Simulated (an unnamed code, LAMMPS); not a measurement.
# Cu22Zr78 (at. %) with crystalline order left by the classical run (65 atoms): cost and accuracy of settings, part 3 of 3

One fixed geometry of Cu22Zr78 (at. %) with crystalline order left by the classical run (65 atoms) is solved on a ladder of settings. A setting counts as converged where the r.m.s. difference of forces stays under 1 % of the r.m.s. force.

unnamed code; Kohn-Sham DFT, PBE, PAW (set soft_2), plane waves.

The cell: 14 Cu and 51 Zr. The quench rate of 3 K/ps is orders of magnitude faster than experiment. The network of bonds at the start is that of the classical potential that made the cell.

So far. Step 7 (Functional LDA): Forces differ from the reference by 41 meV/Å r.m.s., 18 % of their size; the pressure by -7.2 GPa. Step 8 (Cutoff 250 eV): Forces differ from the reference by 60 meV/Å r.m.s., 26 % of their size, far over a tolerance of 1 %; the energy by +650 meV/atom and the pressure by +0.53 GPa. The setting is coarser than the default on purpose.

## (10) What the reference run shows (continued)

Electrostatic potential energy in the bc plane at fractional x = 0.741, with atoms of Cu and Zr within 0.2 Å of it. With pseudopotentials it is smooth inside the atoms' cores, unlike the true potential.

Ten even steps from '0' (-51 eV) to '9' (17 eV), each cell a mean:
```
9999999999999999876689999621379
9999976678999999999999999976799
9999841026899999999999999999999
9999720005899877789999999999999
9999852137898521368999999999999
9999987778997300058997679999999
9999999999998410268985357999999
9998899999999866789997568999999
9865578999999999999999999999999
8620048999999999999999999999999
8620048999988899999999999888899
9864578999765789999999999877899
9998899998644589999999999877899
9999999999765789999999999988999
9999999999988899999864579999999
7899999999999999999721148999876
2589999999999999999842259998621
0379999999999999999986789998400
2589999865689999999999999998631
7899998510158999999999999999876
9999998400048999877789999999999
9999998632368999631158999998999
9999999887889998500027999743589
9999999999999998620048999511269
```
Columns run along b (11.1 Å; values clipped at the 3rd and 97th percentile), rows up along c (11.1 Å). Atoms in or near the plane, at fractional coordinates: Cu at (0.87, 0.00), Cu at (0.69, 0.33), Zr at (0.60, 0.05), Zr at (0.23, 0.85), Zr at (0.30, 0.15), Zr at (0.98, 0.26), Zr at (0.48, 0.76).

Within 0.4 eV of the Fermi level the largest share is Zr d (89 % of the projected weight).

## (11) Local order

These statistics describe the geometry on which the runs were made.

Density 6.69 g/cm³, 21.15 Å³ an atom.

g(r), total and by pair (bins of 0.1 Å):

```csv
r (Å),total,Zr-Zr,Zr-Cu,Cu-Cu
2.35,0.00,0.00,0.00,0.00
2.45,0.17,0.00,0.00,3.72
2.55,0.39,0.00,0.92,1.75
2.65,0.58,0.00,1.72,0.00
2.75,1.57,0.00,4.64,0.00
2.85,2.50,0.21,7.01,0.00
2.95,2.21,1.35,4.07,0.00
3.05,2.73,3.62,1.48,0.00
3.15,3.40,4.67,1.55,0.00
3.25,2.70,4.23,0.29,0.00
3.35,2.02,2.84,0.81,0.00
3.45,1.87,2.84,0.38,0.00
3.55,0.41,0.34,0.49,0.90
3.65,0.31,0.26,0.35,0.83
3.75,0.33,0.35,0.22,0.78
3.85,0.28,0.23,0.21,1.51
3.95,0.33,0.27,0.49,0.00
4.05,0.38,0.26,0.37,2.03
4.15,0.54,0.68,0.09,1.94
4.25,0.72,0.47,0.68,4.33
4.35,0.63,0.36,0.89,2.39
4.45,0.65,0.64,0.62,1.13
4.55,0.62,0.65,0.51,1.08
4.65,0.77,0.74,0.85,0.52
4.75,0.62,0.41,0.95,0.99
4.85,0.92,0.82,0.97,1.92
4.95,0.97,0.93,1.06,0.91
5.05,0.91,0.72,1.14,1.75
5.15,0.90,0.82,1.15,0.00
5.25,1.22,1.19,1.44,0.00
5.35,0.94,0.94,0.86,1.57
5.45,1.20,1.27,1.09,1.12
5.55,1.58,1.64,1.34,2.54
```

Bonds by pair of elements; cutoffs follow the first minimum of g(r), held within bounds set by covalent radii, and pairs that aren't listed don't count as bonded (cutoffs were set anew for this text, so counts can differ from the run's own analysis):

| pair A-B | cutoff (Å) | bonds | mean length (Å) | spread (Å) | shortest (Å) | B about A | A about B |
| --- | --- | --- | --- | --- | --- | --- | --- |
| Zr-Zr | 3.73 | 251 | 3.23 | 0.164 | 2.83 | 9.84 | 9.84 |
| Zr-Cu | 3.73 | 133 | 2.96 | 0.251 | 2.56 | 2.61 | 9.5 |
| Cu-Cu | 2.93 | 3 | 2.47 | 0.04 | 2.44 | 0.429 | 0.429 |

How many atoms have how many bonded neighbours:

```
element  mean  9  10  11  12  13  14
     Cu  9.93  3   9   2   0   0   0
     Zr  12.5  0   0   8  18  19   6
```

By these cutoffs 64 % of Cu atoms have 10 and 37 % of Zr atoms have 13 bonded neighbours.

Local excerpt of 13 atoms (numbers count through the whole input) about Zr25, which bears the longest force; x, y, z are measured from there.

```csv
atom,x,y,z,distance (Å),bonds,Fx,Fy,Fz (eV/Å)
Zr25,0.00,0.00,0.00,0.00,12,-0.13,0.65,-0.40
Cu13,0.34,0.85,2.79,2.94,10,0.03,-0.01,0.00
Zr41,-0.27,-2.86,0.64,2.94,13,0.10,0.06,0.02
Cu14,-2.07,-1.78,-1.19,2.98,11,-0.07,-0.13,0.15
Zr65,-1.25,2.20,-1.62,3.01,11,0.01,0.12,-0.26
Zr48,2.32,-0.89,1.74,3.03,12,0.02,-0.09,-0.36
Zr38,1.33,2.69,0.54,3.05,11,-0.24,0.04,-0.31
Zr58,-2.07,-0.73,2.31,3.19,13,-0.16,-0.19,0.29
Zr39,2.23,-1.77,-1.52,3.23,14,-0.05,0.04,-0.18
Zr55,-0.47,-0.56,-3.14,3.23,13,0.00,-0.18,0.15
Zr52,-1.62,2.51,1.48,3.33,12,0.26,-0.61,0.10
Zr42,1.64,1.51,-2.51,3.35,13,0.08,0.10,0.05
Zr22,-3.37,0.46,-0.16,3.41,13,0.41,-0.23,-0.29
```

The column of bonds counts only the pairs Zr-Zr within 3.73 Å, Zr-Cu within 3.73 Å, Cu-Cu within 2.93 Å; other neighbours, such as metal atoms beside each other in a compound, aren't counted, and periodic images can show an atom twice.

## (12) Summary of results

```
free energy per atom        : -4709.6230 eV/atom
pressure                    : -1.051 GPa
r.m.s. force component      : 0.2294 eV/Å
wall time of the 6 DFT runs : 12 min
```

Tightening the reference moves its forces by 0.077 % with a cutoff of 500 eV, within the tolerance. No finished run tests a denser k-mesh on its own, so convergence there is open, and in a cell without a clear gap sampling can be the largest error. Of the other numerical variants, support functions low (0.24 %) stays within 1 % of the reference; cutoff 250 eV (26 %) and Γ point alone (55 %) lie over 1 %. The change to functional LDA moves the forces by 41 meV/Å r.m.s. (18 %). At 65 atoms the run with support functions low takes roughly 1.7 times the time of plane waves (whose run also made extra analyses, so the like-for-like ratio is larger), in 35 SCF cycles against 11. Differences between support functions and plane waves include what basis error the plane-wave run still has.

104 levels are partly filled, by over 2 % (on the run's k-points), as in a metal. Counting bonds as in the table, 64 % of Cu atoms have 10 and 37 % of Zr atoms have 13 bonded neighbours.

**Limits.** The geometry was minimised with a classical potential after classical dynamics and isn't relaxed at this level: its force components are 0.23 eV/Å r.m.s.

Measured cost of this study's runs, whether or not they are used above (Zr51Cu14, 65 atoms), on shared hosts:

| program | run | level | k-mesh | cutoff | hardware | wall time |
| --- | --- | --- | --- | --- | --- | --- |
| unnamed code | SCF and DOS | PBE | 2×2×2 | 420 eV | 4 threads of AMD EPYC 9R45 (Zen 5) | 2.4 min |
| unnamed code | SCF and DOS (altered settings) | PBE | 1×1×1 | 420 eV | 4 threads of AMD EPYC 9R45 (Zen 5) | 11 s |
| unnamed code | SCF and DOS | PBE | 2×2×2 | 500 eV | 4 threads of AMD EPYC 9R45 (Zen 5) | 2.9 min |
| unnamed code | SCF | PBE, low-accuracy support functions | 2×2×2 | 420 eV | 4 threads of AMD EPYC 9R45 (Zen 5) | 4 min |
| unnamed code | SCF and DOS | LDA | 2×2×2 | 420 eV | 4 threads of AMD EPYC 9R45 (Zen 5) | 1.8 min |
| unnamed code | SCF and DOS (altered settings) | PBE | 2×2×2 | 250 eV | 4 threads of AMD EPYC 9R45 (Zen 5) | 52 s |

[Logs are printed without paths, hosts, clocks, repeated set-up lines and the standing remarks that a program may print on its own settings, such as how far it seeks lower states.]

[Hosts, paths, dates, database ids (printed as entryN), source tags and the programs' standing remarks are cut or masked in the printed files.]
